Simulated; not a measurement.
# Simulated STM of Ni(100)-(2x1) missing row, part 2 of 3

Wanted: filled- and empty-state images of Ni(100)-(2x1) missing row.

Plane-wave DFT, PBE, built-in PAW (the session's first sound run).

So far. Step 2 (Relaxing the slab): The work function of the upper face is 4.45 eV.

**3. Band densities for the images**

This step: plane-wave DFT, PBE, built-in PAW; Tersoff-Hamann images.

In the Tersoff-Hamann model the current follows the density of the states between the Fermi level and the bias, at the tip's place. That density is a faint tail, so the mesh is dense, empty bands are added and converged tightly, and narrow windows give the spectrum.

The input, input.yaml:

```yaml
crystal:
  lattice:
    - [4.9780317396, 0.0, 0.0]
    - [0.0, 2.4890158698, 0.0]
    - [0.0, 0.0, 22.28]
  atoms:
    - { symbol: Ni, position: [0.25, 0.5, 0.381508079], spin: 0.7 }
    - { symbol: Ni, position: [0.75, 0.5, 0.381508079], spin: 0.7 }
    - { symbol: Ni, position: [0.0, 0.0, 0.460502693], spin: 0.7 }
    - { symbol: Ni, position: [0.5, 0.0, 0.460502693], spin: 0.7 }
    - { symbol: Ni, position: [0.2578713025, 0.5, 0.5394536629], spin: 0.7 }
    - { symbol: Ni, position: [0.7421286975, 0.5, 0.5394536629], spin: 0.7 }
    - { symbol: Ni, position: [0.0, 0.0, 0.6095770691], spin: 0.7 }
magnetization:
  spin_polarized: true
kpoints:
  mp_grid: { grid: [12, 24, 1] }
hamiltonian:
  xc: pbe
scf:
  occupations: { method: fermi_dirac, width: 0.05 }
  convergence: { dr2_threshold: 1.0e-09 }
  n_extra_bands: 17
efield:
  axis: 3
  dipole_correction: true
  ramp_position: 0.97
  ramp_width: 0.06
output:
  band_densities:
    - { e_range: [-0.05, 0] }
    - { e_range: [-0.4, 0] }
    - { e_range: [-1.2, 0] }
    - { e_range: [0, 0.05] }
    - { e_range: [0, 0.4] }
    - { e_range: [0, 1.2] }
    - { e_range: [-2.0, -1.8] }
    - { e_range: [-1.8, -1.6] }
    - { e_range: [-1.6, -1.4] }
    - { e_range: [-1.4, -1.2] }
    - { e_range: [-1.2, -1.0] }
    - { e_range: [-1.0, -0.8] }
    - { e_range: [-0.8, -0.6] }
    - { e_range: [-0.6, -0.4] }
    - { e_range: [-0.4, -0.2] }
    - { e_range: [-0.2, 0.0] }
    - { e_range: [0.0, 0.2] }
    - { e_range: [0.2, 0.4] }
    - { e_range: [0.4, 0.6] }
    - { e_range: [0.6, 0.8] }
    - { e_range: [0.8, 1.0] }
    - { e_range: [1.0, 1.2] }
    - { e_range: [1.2, 1.4] }
    - { e_range: [1.4, 1.6] }
    - { e_range: [1.6, 1.8] }
    - { e_range: [1.8, 2.0] }
  band_residual_tolerance: 0.0001
  dos: { projected: true, e_range: [-5, 4] }
  write_potential: true
  write_density: true
  volumetric_format: npy
```

Started as:

```bash
> dft run input.yaml --threads 4 --pin off --max-ram 6144MiB --backend cpu --events-out ev --progress --plain --runs-dir out
```

Numbers of over 12 decimals in the logs are rounded to 6 here.

The program printed:

```text
[...]
Crystal: 7 atoms, lattice volume = 276.058 Å³
Basis set: ecut = 420 eV, 5415 PW (Γ)
Bands: 80, of which v1, the nominal top of the filled ones, is band 63 counted from 1 (62 counted from 0)
Symmetry: 4 space group operations
k-points: 91 of 288
[...]
Starting moments: Σ|m| = 4.9 μB on 7 of 7 sites
[...]
SCF iter   1: F=—  HF=-40867.594536 eV  |F-HF|=—  |Δ(HF+E_count)|=         —  Δρ=3.23e-2 (↑2.57e-2 ↓3.23e-2)  dr2=7.33e0  dr2_m=1.71e0  M=6.164 μB ∫|m|=6.457 μB  β_m=1.00  ethr=3.10e-3  p=0.000 e·Å  D=1.28e-7 V/Å  ΔV_dip=-0.00 eV  dr2_dipole=3.94e-2  V_vac-E_F(+/−)=7.00/7.00 eV  ⟨swp⟩=11.3  Hψ=76436  notcnv=0  defer=413
[...]
SCF iter  19: F=-40874.280530 eV  HF=-40874.280530 eV  |F-HF|=2.91e-10  |Δ(HF+E_count)|=  1.67e-10  Δρ=1.42e-7 (↑4.37e-8 ↓1.42e-7)  dr2=1.10e-10  dr2_m=9.25e-12  M=4.961 μB ∫|m|=5.638 μB  ethr=1.00e-12  p=0.031 e·Å  D=2.04e-2 V/Å  ΔV_dip=-0.46 eV  dr2_dipole=1.85e-11  V_vac-E_F(+/−)=4.45/4.91 eV  ⟨swp⟩=16.2  Hψ=60157  notcnv=0
SCF 1 converged in 19 iterations: F = -40874.280530 eV  dr2 = 1.10e-10
[...]
SCF converged after 19 iterations
Magnetization: 4.9614 μB (65.4807 up, 60.5193 down)
Absolute magnetization: 5.6434 μB (∫|ρ↑−ρ↓|, with the PAW one-centre terms)
[...]
Per-site moments (μB) at R_I (Å): [(0.763179, 1.026719), (0.763179, 1.026719), (0.740207, 1.026719), (0.654449, 1.018448), (0.748127, 0.979425), (0.748127, 0.979425), (0.809713, 0.979425)]
Free energy (F): -40874.280530 eV
[...]
Internal energy: -40874.180929 eV  (E = F + TS)
E sigma→0 (E₀):  -40874.230730 eV
Entropy (-TS):   -0.099601 eV (-14.229 meV/atom)
Fermi energy:    1.680034 eV
Dipole field:    D = 0.020450 V/Å  (p = 0.031198 e·Å, saw-weighted, corrected)
Work function:   Φ+ = 4.4516 eV   Φ− = 4.9073 eV
[...]
--- Band table (eV; the first three rows and the last of 182) ---
  k-point 0 ↑: bands = [... 59 lower, 0.8093, 0.9229, 0.9576, 1.0723, 1.0755, 1.1259, 1.1338, 2.1835, ... 13 higher]
  k-point 1 ↑: bands = [... 59 lower, 0.8585, 0.8651, 0.9362, 1.0455, 1.0643, 1.0966, 1.1075, 2.3220, ... 13 higher]
  k-point 2 ↑: bands = [... 59 lower, 0.8323, 0.8377, 0.9112, 0.9788, 1.0208, 1.0663, 1.1316, 2.5962, ... 13 higher]
  k-point 90 ↓: bands = [... 59 lower, 1.9157, 1.9557, 1.9773, 2.0158, 3.8760, 4.0499, 4.1038, 4.1867, ... 13 higher]
--- Band densities, each state counted as filled ---
  window                                       electrons  max residual (eV)  cut levels
  e_range: [-0.05, 0]                0.076389 + 0.593750             3.4e-6           0
  e_range: [-0.4, 0]                 0.600694 + 4.743056             3.9e-6           0
  e_range: [-1.2, 0]               10.631944 + 13.041667             3.9e-6           0
  e_range: [0, 0.05]                 0.079861 + 0.534722             3.6e-6           0
  e_range: [0, 0.4]                  0.454861 + 4.305556             1.1e-5           0
  e_range: [0, 1.2]                  1.378472 + 5.760417             4.9e-5           0
  e_range: [-2, -1.8]                2.090278 + 1.284722             3.3e-6           0
  e_range: [-1.8, -1.6]              1.767361 + 1.736111             2.7e-6           0
  e_range: [-1.6, -1.4]              2.017361 + 2.083333             2.8e-6           0
  e_range: [-1.4, -1.2]              2.222222 + 1.743056             3.2e-6           0
  e_range: [-1.2, -1]                2.378472 + 2.048611             3.2e-6           0
  e_range: [-1, -0.8]                3.142361 + 2.010417             3.2e-6           0
  e_range: [-0.8, -0.6]              3.284722 + 2.055556             3.0e-6           0
  e_range: [-0.6, -0.4]              1.225694 + 2.184028             3.2e-6           0
  e_range: [-0.4, -0.2]              0.333333 + 2.194444             3.1e-6           0
  e_range: [-0.2, 0]                 0.267361 + 2.548611             3.9e-6           0
  e_range: [0, 0.2]                  0.218750 + 1.666667             6.5e-6           0
  e_range: [0.2, 0.4]                0.236111 + 2.638889             1.1e-5           0
  e_range: [0.4, 0.6]                0.197917 + 0.545139             4.9e-5           0
  e_range: [0.6, 0.8]                0.267361 + 0.333333             4.8e-5           0
  e_range: [0.8, 1]                  0.215278 + 0.284722             4.4e-5           0
  e_range: [1, 1.2]                  0.243056 + 0.291667             3.8e-5           0
  e_range: [1.2, 1.4]                0.222222 + 0.215278             2.4e-5           0
  e_range: [1.4, 1.6]                0.208333 + 0.319444             4.6e-5           0
  e_range: [1.6, 1.8]                0.208333 + 0.277778             2.8e-5           0
  e_range: [1.8, 2]                  0.222222 + 0.243056             3.6e-5           0
```

The job ended after 3.6 min (4 threads of Arm Neoverse V2, shared host; peak memory 3.7 GiB).

Numbers from this step:

```
energy at zero smearing        : -40874.2307 eV
total moment                   : 4.961 μB
site moments                   : 0.7632, 0.7632, 0.7402, 0.6544, 0.7481, 0.7481, 0.8097 μB
work function, upper face      : 4.452 eV
work function, lower face      : 4.907 eV
dipole along the normal        : 0.03120 e·Å
decay constant at -0.05 V      : 1.140 Å⁻¹
decay constant at -0.4 V       : 1.161 Å⁻¹
decay constant at -1.2 V       : 1.200 Å⁻¹
decay constant at +0.05 V      : 1.109 Å⁻¹
decay constant at +0.4 V       : 1.122 Å⁻¹
decay constant at +1.2 V       : 1.025 Å⁻¹
step between the vacuum levels : -0.4556 eV
```

Tip height over the top atom over a1 and a2. Constant current at the density 1.772e-05 e/Å^3, sample bias +0.05 V.

Values in Å, 12 rows by 16 columns, each cell a mean:
```
3.20 3.18 3.14 3.07 2.98 2.87 2.75 2.64 2.60 2.66 2.76 2.88 2.99 3.08 3.15 3.19
3.20 3.18 3.14 3.07 2.98 2.87 2.75 2.64 2.60 2.65 2.76 2.88 2.99 3.08 3.14 3.18
3.19 3.18 3.14 3.07 2.98 2.87 2.75 2.64 2.60 2.65 2.76 2.88 2.99 3.08 3.14 3.18
3.19 3.18 3.13 3.07 2.98 2.86 2.74 2.64 2.59 2.65 2.75 2.88 2.99 3.08 3.14 3.18
3.19 3.17 3.13 3.06 2.97 2.86 2.74 2.63 2.59 2.64 2.75 2.87 2.98 3.07 3.14 3.18
3.19 3.17 3.13 3.06 2.97 2.86 2.74 2.63 2.59 2.64 2.75 2.87 2.98 3.07 3.14 3.18
3.19 3.17 3.13 3.06 2.97 2.86 2.74 2.63 2.59 2.64 2.75 2.87 2.98 3.07 3.14 3.18
3.19 3.17 3.13 3.07 2.97 2.86 2.74 2.64 2.59 2.65 2.75 2.87 2.98 3.07 3.14 3.18
3.19 3.18 3.14 3.07 2.98 2.87 2.75 2.64 2.60 2.65 2.76 2.88 2.99 3.08 3.14 3.18
3.20 3.18 3.14 3.07 2.98 2.87 2.75 2.64 2.60 2.65 2.76 2.88 2.99 3.08 3.14 3.18
3.20 3.18 3.14 3.07 2.98 2.87 2.75 2.64 2.60 2.65 2.76 2.88 2.99 3.08 3.15 3.18
3.20 3.18 3.14 3.08 2.99 2.87 2.75 2.65 2.60 2.66 2.76 2.89 3.00 3.08 3.15 3.19
```
Columns: a1 from 0 to 0.944; rows upwards: a2 from 0 to 0.944.

Tip height over the top atom over a1 and a2. Constant current at the density 4.383e-04 e/Å^3, sample bias +1.2 V, tip polarisation 0.4 along the up spin.

Values in Å, 12 rows by 16 columns, each cell a mean:
```
3.24 3.22 3.17 3.09 2.98 2.84 2.68 2.53 2.47 2.55 2.70 2.85 2.99 3.10 3.18 3.22
3.24 3.22 3.17 3.09 2.97 2.83 2.68 2.53 2.47 2.55 2.69 2.85 2.99 3.10 3.17 3.22
3.23 3.21 3.16 3.08 2.97 2.83 2.67 2.53 2.47 2.54 2.69 2.85 2.98 3.09 3.17 3.22
3.23 3.21 3.16 3.08 2.97 2.83 2.67 2.52 2.46 2.54 2.68 2.84 2.98 3.09 3.17 3.21
3.23 3.21 3.16 3.08 2.96 2.82 2.66 2.52 2.46 2.53 2.68 2.84 2.98 3.09 3.16 3.21
3.22 3.21 3.16 3.07 2.96 2.82 2.66 2.52 2.46 2.53 2.68 2.84 2.97 3.08 3.16 3.21
3.23 3.21 3.16 3.07 2.96 2.82 2.66 2.52 2.46 2.53 2.68 2.84 2.98 3.08 3.16 3.21
3.23 3.21 3.16 3.08 2.97 2.82 2.67 2.52 2.46 2.54 2.68 2.84 2.98 3.09 3.17 3.21
3.23 3.21 3.16 3.08 2.97 2.83 2.67 2.53 2.46 2.54 2.69 2.84 2.98 3.09 3.17 3.22
3.23 3.22 3.17 3.08 2.97 2.83 2.68 2.53 2.47 2.54 2.69 2.85 2.99 3.09 3.17 3.22
3.24 3.22 3.17 3.09 2.98 2.84 2.68 2.53 2.47 2.55 2.69 2.85 2.99 3.10 3.18 3.22
3.24 3.22 3.17 3.09 2.98 2.84 2.68 2.54 2.47 2.55 2.70 2.85 2.99 3.10 3.18 3.22
```
Columns: a1 from 0 to 0.944; rows upwards: a2 from 0 to 0.944.

Tip height over the top atom over a1 and a2. Constant current at the density 1.665e-05 e/Å^3, sample bias -0.05 V.

Values in Å, 12 rows by 16 columns, each cell a mean:
```
3.24 3.22 3.17 3.09 2.98 2.84 2.68 2.53 2.47 2.55 2.70 2.86 2.99 3.10 3.18 3.22
3.23 3.21 3.17 3.09 2.98 2.84 2.68 2.53 2.47 2.54 2.69 2.85 2.99 3.10 3.17 3.22
3.23 3.21 3.16 3.08 2.97 2.83 2.67 2.52 2.46 2.54 2.69 2.85 2.98 3.09 3.17 3.21
3.22 3.21 3.16 3.08 2.96 2.82 2.66 2.52 2.45 2.53 2.68 2.84 2.98 3.09 3.16 3.21
3.22 3.20 3.15 3.07 2.96 2.82 2.66 2.51 2.45 2.53 2.67 2.83 2.97 3.08 3.16 3.21
3.22 3.20 3.15 3.07 2.96 2.82 2.66 2.51 2.45 2.52 2.67 2.83 2.97 3.08 3.16 3.20
3.22 3.20 3.15 3.07 2.96 2.82 2.66 2.51 2.45 2.52 2.67 2.83 2.97 3.08 3.16 3.20
3.22 3.20 3.15 3.07 2.96 2.82 2.66 2.51 2.45 2.53 2.68 2.84 2.98 3.08 3.16 3.21
3.23 3.21 3.16 3.08 2.97 2.83 2.67 2.52 2.46 2.54 2.69 2.84 2.98 3.09 3.17 3.21
3.23 3.21 3.16 3.08 2.97 2.83 2.68 2.53 2.46 2.54 2.69 2.85 2.99 3.09 3.17 3.22
3.24 3.22 3.17 3.09 2.98 2.84 2.68 2.53 2.47 2.55 2.70 2.85 2.99 3.10 3.18 3.22
3.24 3.22 3.17 3.09 2.98 2.84 2.68 2.53 2.47 2.55 2.70 2.86 2.99 3.10 3.18 3.22
```
Columns: a1 from 0 to 0.944; rows upwards: a2 from 0 to 0.944.

Tip height over the top atom over a1 and a2. Constant current at the density 1.312e-04 e/Å^3, sample bias -0.4 V.

Values in Å, 12 rows by 16 columns, each cell a mean:
```
3.26 3.23 3.18 3.09 2.96 2.80 2.60 2.42 2.33 2.44 2.62 2.81 2.98 3.10 3.19 3.24
3.25 3.23 3.18 3.09 2.96 2.79 2.60 2.42 2.33 2.43 2.62 2.81 2.97 3.10 3.18 3.24
3.25 3.23 3.17 3.08 2.95 2.79 2.60 2.41 2.33 2.43 2.62 2.81 2.97 3.09 3.18 3.23
3.24 3.22 3.17 3.08 2.95 2.79 2.59 2.41 2.33 2.43 2.61 2.80 2.96 3.09 3.18 3.23
3.24 3.22 3.16 3.07 2.95 2.78 2.59 2.41 2.32 2.42 2.61 2.80 2.96 3.08 3.17 3.22
3.24 3.22 3.16 3.07 2.94 2.78 2.59 2.41 2.32 2.42 2.61 2.80 2.96 3.08 3.17 3.22
3.24 3.22 3.16 3.07 2.95 2.78 2.59 2.41 2.32 2.42 2.61 2.80 2.96 3.08 3.17 3.22
3.24 3.22 3.17 3.08 2.95 2.78 2.59 2.41 2.33 2.43 2.61 2.80 2.96 3.09 3.17 3.23
3.25 3.23 3.17 3.08 2.95 2.79 2.60 2.41 2.33 2.43 2.62 2.81 2.97 3.09 3.18 3.23
3.25 3.23 3.17 3.08 2.96 2.79 2.60 2.41 2.33 2.43 2.62 2.81 2.97 3.10 3.18 3.23
3.25 3.23 3.18 3.09 2.96 2.80 2.60 2.42 2.33 2.44 2.62 2.81 2.97 3.10 3.19 3.24
3.26 3.23 3.18 3.09 2.96 2.80 2.60 2.42 2.34 2.44 2.62 2.82 2.98 3.10 3.19 3.24
```
Columns: a1 from 0 to 0.944; rows upwards: a2 from 0 to 0.944.

Density over a1 and a2. Constant height 5 Å over the top atom, sample bias -0.05 V, tip polarisation 0.4 along the up spin.

Values in units of 1e-7 e/Å³, 12 rows by 16 columns, each cell a mean:
```
2.7 2.6 2.4 2.1 1.8 1.5 1.2 1.1 1.0 1.1 1.3 1.5 1.9 2.2 2.5 2.6
2.7 2.6 2.4 2.1 1.8 1.5 1.2 1.1 1.0 1.1 1.3 1.5 1.9 2.2 2.5 2.6
2.7 2.6 2.4 2.1 1.8 1.5 1.2 1.1 1.0 1.1 1.3 1.5 1.9 2.2 2.5 2.6
2.7 2.6 2.4 2.1 1.8 1.5 1.2 1.1 1.0 1.1 1.3 1.5 1.8 2.2 2.5 2.6
2.7 2.6 2.4 2.1 1.8 1.5 1.2 1.1 1.0 1.1 1.3 1.5 1.8 2.2 2.5 2.6
2.7 2.6 2.4 2.1 1.8 1.5 1.2 1.1 1.0 1.1 1.3 1.5 1.8 2.2 2.5 2.6
2.7 2.6 2.4 2.1 1.8 1.5 1.2 1.1 1.0 1.1 1.3 1.5 1.8 2.2 2.5 2.6
2.7 2.6 2.4 2.1 1.8 1.5 1.2 1.1 1.0 1.1 1.3 1.5 1.8 2.2 2.5 2.6
2.7 2.6 2.4 2.1 1.8 1.5 1.2 1.1 1.0 1.1 1.3 1.5 1.8 2.2 2.5 2.6
2.7 2.6 2.4 2.1 1.8 1.5 1.2 1.1 1.0 1.1 1.3 1.5 1.9 2.2 2.5 2.6
2.7 2.6 2.4 2.1 1.8 1.5 1.2 1.1 1.0 1.1 1.3 1.5 1.9 2.2 2.5 2.6
2.7 2.6 2.4 2.1 1.8 1.5 1.2 1.1 1.0 1.1 1.3 1.5 1.9 2.2 2.5 2.6
```
Columns: a1 from 0 to 0.944; rows upwards: a2 from 0 to 0.944.

Local density of states 4 A over the top atom against energy, zero at the Fermi level; values in e/(Å³ eV):

```
energy (eV)  mean over the cell  over Ni (atom 7)
      -1.90              3.8e-6            5.2e-6
      -1.70              1.7e-6            2.5e-6
      -1.50              3.1e-6            4.3e-6
      -1.30              6.9e-6            9.7e-6
      -1.10              1.1e-5            1.6e-5
      -0.90              2.3e-5            3.9e-5
      -0.70              1.3e-5            2.0e-5
      -0.50              1.5e-5            2.1e-5
      -0.30              3.3e-5            5.3e-5
      -0.10              3.4e-5            5.3e-5
      -0.03              3.5e-5            5.4e-5
       0.03              4.0e-5            5.5e-5
       0.10              2.5e-5            3.7e-5
       0.30              3.5e-5            5.0e-5
       0.50              3.0e-5            4.6e-5
       0.70              4.8e-5            6.8e-5
       0.90              5.4e-5            7.6e-5
       1.10              9.3e-5            1.3e-4
       1.30              8.8e-5            1.3e-4
       1.50              7.8e-5            1.1e-4
       1.70              1.1e-4            1.5e-4
       1.90              1.1e-4            1.5e-4
```

The spin polarisation of the vacuum states at 4 A by energy, zero at the Fermi level:

```
energy (eV)  mean over the cell  over Ni (atom 7)
      -1.90               0.547             0.647
      -1.70              0.0474           -0.0123
      -1.50               0.486             0.546
      -1.30               0.299             0.323
      -1.10               0.164             0.172
      -0.90               0.588             0.610
      -0.70               0.221             0.258
      -0.50              -0.174            -0.136
      -0.30              -0.265            -0.344
      -0.10              -0.315            -0.310
      -0.03               0.180             0.289
       0.03               0.200             0.277
       0.10             -0.0961          -0.00356
       0.30              -0.364            -0.342
       0.50              -0.316            -0.308
       0.70               0.313             0.243
       0.90              0.0591            0.0489
       1.10               0.299             0.339
       1.30             -0.0489           -0.0477
       1.50              -0.388            -0.408
       1.70              -0.201            -0.206
       1.90               0.106            0.0548
```

States from 0 to 1.2 eV. Table of planar mean of the window's density by height over the top atom:

```
height over the top atom (Å)  planar mean of the window's density (e/Å³)
                        1.50                                     0.00730
                        1.75                                     0.00473
                        2.00                                     0.00299
                        2.25                                     0.00187
                        2.50                                     0.00116
                        2.75                                      7.1e-4
                        3.00                                      4.3e-4
                        3.25                                      2.6e-4
                        3.50                                      1.6e-4
                        3.75                                      9.5e-5
                        4.00                                      5.7e-5
                        4.25                                      3.4e-5
                        4.50                                      2.0e-5
                        4.75                                      1.2e-5
                        5.00                                      7.2e-6
                        5.25                                      4.3e-6
                        5.50                                      2.6e-6
                        5.75                                      1.5e-6
                        6.00                                      9.1e-7
                        6.25                                      5.4e-7
                        6.50                                      3.2e-7
                        6.75                                      1.9e-7
                        7.00                                      1.1e-7
```

Projected DOS per atom over height of the atomic layer and energy from the Fermi level. Layers: Ni2 Ni2 Ni2 Ni from below.

Ten even steps from '_' (0.07 states/eV) to '@' (4.12 states/eV), each cell a mean:
```
________
________
________
________
________
________
________
________
........
==----==
**--====
@@####@@
@@****@@
##++++**
**==++##
++++**++
--==++==
--====::
::==--..
..--::..
__::..__
________
```
Columns: height of the atomic layer (Å) from 8.5 to 13.6 (not evenly spaced); rows upwards: energy from the Fermi level (eV) from -4.97 to 3.92.

Site moment by atom:

```
atom  site moment (μB)
 Ni1             0.763
 Ni2             0.763
 Ni3             0.740
 Ni4             0.654
 Ni5             0.748
 Ni6             0.748
 Ni7             0.810
```

Spin density in the ca plane at fractional y = 0.500, with atoms of Ni within 0.2 Å of it.

Ten even steps from '0' (0.0 e/Å³) to '9' (2.2 e/Å³), each cell a mean:
```
00000000000000000000000000000000000000000000
00000000000000001100000000000000000000000000
00000000000000016600000002730000000000000000
00000000000000016500000002830000000000000000
00000000000000001100000000110000000000000000
00000000000000000000000000000000000000000000
00000000000000000000000000000000000000000000
00000000000000000000000000000000000000000000
00000000000000003300000001420000000000000000
00000000000000017700000003940000000000000000
00000000000000003300000001210000000000000000
00000000000000000000000000000000000000000000
00000000000000000000000000000000000000000000
```
Columns run along c (16.0 Å, from fractional 0.12 to 0.83 of the cell), rows up along a (5.0 Å). Atoms in or near the plane, at fractional coordinates: Ni at (0.38, 0.25), Ni at (0.38, 0.75), Ni at (0.54, 0.26), Ni at (0.54, 0.74).

Band density in the ca plane at fractional y = 0.500, with atoms of Ni within 0.2 Å of it.

Values in Å⁻³, 7 rows by 16 columns, each cell a mean:
```
0.00 0.00 0.00 0.00 0.00 0.00 0.01 0.00 0.00 0.01 0.00 0.00 0.00 0.00 0.00 0.00
0.00 0.00 0.00 0.00 0.00 0.04 0.12 0.00 0.00 0.09 0.01 0.00 0.00 0.00 0.00 0.00
0.00 0.00 0.00 0.00 0.00 0.01 0.02 0.00 0.00 0.02 0.01 0.00 0.00 0.00 0.00 0.00
0.00 0.00 0.00 0.00 0.00 0.00 0.00 0.00 0.00 0.00 0.00 0.00 0.00 0.00 0.00 0.00
0.00 0.00 0.00 0.00 0.00 0.02 0.05 0.00 0.00 0.05 0.01 0.00 0.00 0.00 0.00 0.00
0.00 0.00 0.00 0.00 0.00 0.03 0.09 0.00 0.00 0.07 0.01 0.00 0.00 0.00 0.00 0.00
0.00 0.00 0.00 0.00 0.00 0.00 0.00 0.00 0.00 0.00 0.00 0.00 0.00 0.00 0.00 0.00
```
Columns run along c (16.0 Å, from fractional 0.12 to 0.83 of the cell), rows up along a (5.0 Å). Atoms in or near the plane, at fractional coordinates: Ni at (0.38, 0.25), Ni at (0.38, 0.75), Ni at (0.54, 0.26), Ni at (0.54, 0.74).

Band density in the ca plane at fractional y = 0.500, with atoms of Ni within 0.2 Å of it.

Ten steps, logarithmic in the rise over the least value, from '0' (0.0 Å⁻³) to '9' (1.9 Å⁻³), each cell a mean:
```
00000000000000111100000001110001110000000000
00000000000001235530000013441000000000000000
00000000000001369962000037973100000000000000
00000000000001369962000026974100000000000000
00000000000001235531000014642100000000000000
00000000000000111100000001111000000000000000
00000000000000111100000000010000000000000000
00000000000000123310000012321100000000000000
00000000000001257751000025863100000000000000
00000000000001379962000037974100000000000000
00000000000001357741000025752000000000000000
00000000000000123310000001221001100000000000
00000000000000111000000000100001110000000000
```
Columns run along c (16.0 Å, from fractional 0.12 to 0.83 of the cell), rows up along a (5.0 Å). Atoms in or near the plane, at fractional coordinates: Ni at (0.38, 0.25), Ni at (0.38, 0.75), Ni at (0.54, 0.26), Ni at (0.54, 0.74).

By hand: a state at energy E under a flat barrier decays with κ = 0.512 √(barrier in eV) Å⁻¹. For the window at +0.05 V the mean barrier is 4.45 − (+0.03) = 4.43 eV, so κ = 1.08 Å⁻¹ for states at the zone centre; the fit gives 1.11 Å⁻¹. It is larger, as for states with momentum along the surface, which decay faster.

Over the biases and setpoints the corrugation runs from 0.22 to 0.94 Å.

(Continued in part 3 of 3.)

[Logs are printed without paths, hosts, clocks, repeated set-up lines and the standing remarks that a program may print on its own settings, such as how far it seeks lower states.]

[Hosts, paths, dates, database ids (printed as entryN), source tags and the programs' standing remarks are cut or masked in the printed files.]
